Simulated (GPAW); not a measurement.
# Work function of ZrGe2As4 monolayer at several levels, part 2 of 2

Wanted: work functions and dipole of ZrGe2As4 monolayer, with the cost of each level.

GPAW 26.7.0; GPAW, PAW setups; layer in a repeated cell with vacuum, relaxation of atoms and in-plane cell (the session's first sound run).

So far, upper work function (eV): step 3 (plane waves, PBE) 5.08; step 5 (GPAW, PAW setups) 5.27; step 6 (revPBE) 4.98; step 7 (LDA) 5.33; step 8 (RPBE) 4.97.

## (9) Real-space grid: mode = "fd"

A real-space grid is a second complete basis, so it checks the plane-wave result.

Input file run.py:

```python
import json
import numpy as np
from ase import Atoms
from gpaw import GPAW

slab = Atoms(
    ['As', 'Ge', 'As', 'Zr', 'As', 'Ge', 'As'],
    positions=[
        [-0.00000, 0.00000, 9.00000],
        [-0.00000, 2.23805, 10.11960],
        [-0.00000, 2.23805, 12.57247],
        [0.00000, -0.00000, 14.11531],
        [-0.00000, 2.23805, 15.65816],
        [-0.00000, 2.23805, 18.11102],
        [0.00000, 0.00000, 19.23063]],
    cell=[[3.87641, -0.0, 0.0], [-1.9382, 3.35706, 0.0], [0.0, 0.0, 28.2306]],
    pbc=[True, True, False])

slab.calc = GPAW(mode='fd', h=0.18, xc='PBE', kpts={'size': (9, 9, 1), 'gamma': True},
                 occupations={'name': 'fermi-dirac', 'width': 0.05}, nbands='200%',
                 convergence={'density': 1e-05}, maxiter=200,
                 poissonsolver={'dipolelayer': 'xy'},
                 symmetry={'tolerance': 1e-3}, txt='slab.txt')
result = {}
energy = slab.get_potential_energy()
fermi = slab.calc.get_fermi_level()
v = slab.calc.get_electrostatic_potential().mean((0, 1)) - fermi
n = slab.calc.get_pseudo_density().mean((0, 1))
L = slab.cell[2, 2]
z = np.arange(len(v)) * L / len(v)
low, high = slab.positions[:, 2].min(), slab.positions[:, 2].max()
below, above = np.interp([low - 6.8, high + 6.8], z, v)
slopes = [np.interp(x, z, np.gradient(v, z)) for x in (low - 6.8, high + 6.8)]
eps = np.array([[slab.calc.get_eigenvalues(k, s) for k in range(len(slab.calc.get_ibz_k_points()))]
                for s in range(slab.calc.get_number_of_spins())]) - fermi
top, bottom = eps[eps < 0].max(), eps[eps > 0].min()
dipole = slab.get_dipole_moment()[2]
print(f'energy {energy:.4f} eV, Fermi level {fermi:.4f} eV, dipole {dipole:.5f} e A')
print(f'potential 6.8 A off the faces, from the Fermi level: lower {below:.4f} eV, upper {above:.4f} eV')
print(f'slope of the potential there: lower {slopes[0]:.5f}, upper {slopes[1]:.5f} eV/A')
print(f'nearest levels on the mesh: {top:.4f} and {bottom:.4f} eV')
print('magnetic moment', round(slab.get_magnetic_moment(), 3))
result.update(energy=energy, fermi=fermi, dipole=dipole, below=below, above=above, slopes=slopes, edges=[top, bottom],
              z=z.tolist(), v=v.tolist(), n=n.tolist(), positions=slab.positions.tolist(),
              forces=slab.get_forces(apply_constraint=False).tolist(), moments=slab.get_magnetic_moments().tolist())
json.dump(result, open('result.json', 'w'))
```

Launch:

```console
OMP_NUM_THREADS=1 OPENBLAS_NUM_THREADS=1 python run.py
```

Run time: 5.3 min. Hardware: 1 thread of Arm Neoverse V2, shared host; peak memory 1 GiB.

This step gave:

```
dipole along the normal                    : 6.08e-4 e·Å
levels nearest the Fermi level on the mesh : -0.1873, 0.007517 eV from the Fermi level
upper work function                        : 5.075 eV
lower work function                        : 5.083 eV
```

The electrostatic potential energy of an electron (without an applied field's), less the Fermi level, planar mean oscillates, so the rows of the table below give means over windows of 1.81 Å about each position, cut where the curve ends. Its maxima inside the range that stand out by 2 % of the span (Å: eV): 9.6: -8.53, 11.4: 2.72, 13.3: -4.65, 14.9: -4.65, 16.8: 2.71, 18.6: -8.54. Its minima: 9.0: -12.4, 10.0: -11.9, 12.6: -10.7, 14.1: -15.1, 15.7: -10.7, 18.2: -11.9, 19.2: -12.4.

The electrostatic potential energy of an electron (without an applied field's), less the Fermi level, planar mean by z; means over each step:

z (Å), electrostatic potential energy of an electron (without an applied field's), less the Fermi level, planar mean (eV) and a bar from the least value:
```
     0.91        5.1 ##############################
     2.71        5.1 ##############################
     4.52        5.1 ##############################
     6.33        5.0 ##############################
     8.14       -0.9 ##################
     9.95       -8.6 ##
    11.76       -1.7 ################
    13.57       -9.5 
    15.38       -6.9 #####
    17.20       -1.4 #################
    19.00       -9.0 #
    20.81        3.9 ############################
    22.62        5.1 ##############################
    24.43        5.1 ##############################
    26.24        5.1 ##############################
    28.05        5.1 ##############################
```

The upper face's work function is 5.075 eV, against 5.076 eV in the first plane-wave PBE run at this geometry.

## (10) Atomic orbitals: mode = "lcao"

Atom-centred orbitals end a few angstrom from the surface, which tests how much the density's tail matters.

Edit run.py of step 9 so:

```diff
@@ -18,4 +18,4 @@
 
-slab.calc = GPAW(mode='fd', h=0.18, xc='PBE', kpts={'size': (9, 9, 1), 'gamma': True},
-                 occupations={'name': 'fermi-dirac', 'width': 0.05}, nbands='200%',
+slab.calc = GPAW(mode='lcao', basis='dzp', h=0.18, xc='PBE', kpts={'size': (9, 9, 1), 'gamma': True},
+                 occupations={'name': 'fermi-dirac', 'width': 0.05}, nbands='120%',
                  convergence={'density': 1e-05}, maxiter=200,
```

Elapsed: 2.2 min, on 1 thread; peak memory 0.43 GiB.

This step gave:

```
dipole along the normal                    : 6.09e-4 e·Å
levels nearest the Fermi level on the mesh : -0.1818, 0.01629 eV from the Fermi level
upper work function                        : 4.830 eV
lower work function                        : 4.838 eV
```

The upper face's work function is 4.830 eV, against 5.076 eV in the first plane-wave PBE run at this geometry.

## (11) The ladder

Times are for 1 thread of Arm Neoverse V2, shared host. Results by setting:

```csv
no.,run,upper work function (eV),lower work function (eV),time,memory (GiB)
1,pw,5.076,5.085,70 s,0.28
2,vdW DF2,5.391,5.399,2.3 min,0.5
3,optPBE vdW,5.270,5.278,86 s,0.5
4,revPBE,4.976,4.984,70 s,0.28
5,LDA,5.333,5.341,68 s,0.28
6,RPBE,4.974,4.983,70 s,0.28
7,fd,5.075,5.083,5.3 min,1.0
8,lcao,4.830,4.838,2.2 min,0.43
```

## (12) Side by side

Results and costs are gathered.

This step: comparison of work functions, dipole and cost (GPAW 26.7.0).

Ladder, by row:

```
      step  code  work function, upper (eV)  work function, lower (eV)  dipole (e Å)  wall time (s)  peak memory (GiB)  threads
        pw  GPAW                      5.076                      5.085      0.002234          70.38               0.28        1
   vdW-DF2  GPAW                      5.391                      5.399      0.002229          135.6                0.5        1
optPBE-vdW  GPAW                       5.27                      5.278      0.002228          85.51                0.5        1
    revPBE  GPAW                      4.976                      4.984      0.002228          70.38               0.28        1
       LDA  GPAW                      5.333                      5.341      0.002253          68.45               0.28        1
      RPBE  GPAW                      4.974                      4.983      0.002226          70.38               0.28        1
        fd  GPAW                      5.075                      5.083       6.08e-4          320.5               1.03        1
      lcao  GPAW                       4.83                      4.838       6.09e-4          132.5               0.43        1
```

## (13) Outcome

| Property | Result |
| --- | --- |
| work function, upper and lower face | 5.076 and 5.085 eV |
| dipole along the normal | 0.0022 e Å, near the numerical noise |

**Reading.** With plane waves and PBE the work function is 5.08 eV on the upper face and 5.08 eV on the lower. Over the sound runs of the table the upper face's work function spans 4.830 (lcao) to 5.391 eV (vdW-DF2). Atomic orbitals miss the plane-wave value by -0.25 eV, since they describe the tail of the density in the vacuum poorly. The starting lattice was a guess from atomic radii; the relaxation moved it by 4 %. The small printed dipole stands for a step of -31 meV from the lower to the upper face, and the probes find -8.4 meV; values this small are near the numerical noise of both. The layer's cell and atoms come from the relaxation; spin-orbit coupling and temperature are left out.

[Logs are printed without paths, hosts, clocks, repeated set-up lines and the standing remarks that a program may print on its own settings, such as how far it seeks lower states.]

[Hosts, paths, dates, database ids (printed as entryN), source tags and the programs' standing remarks are cut or masked in the printed files.]
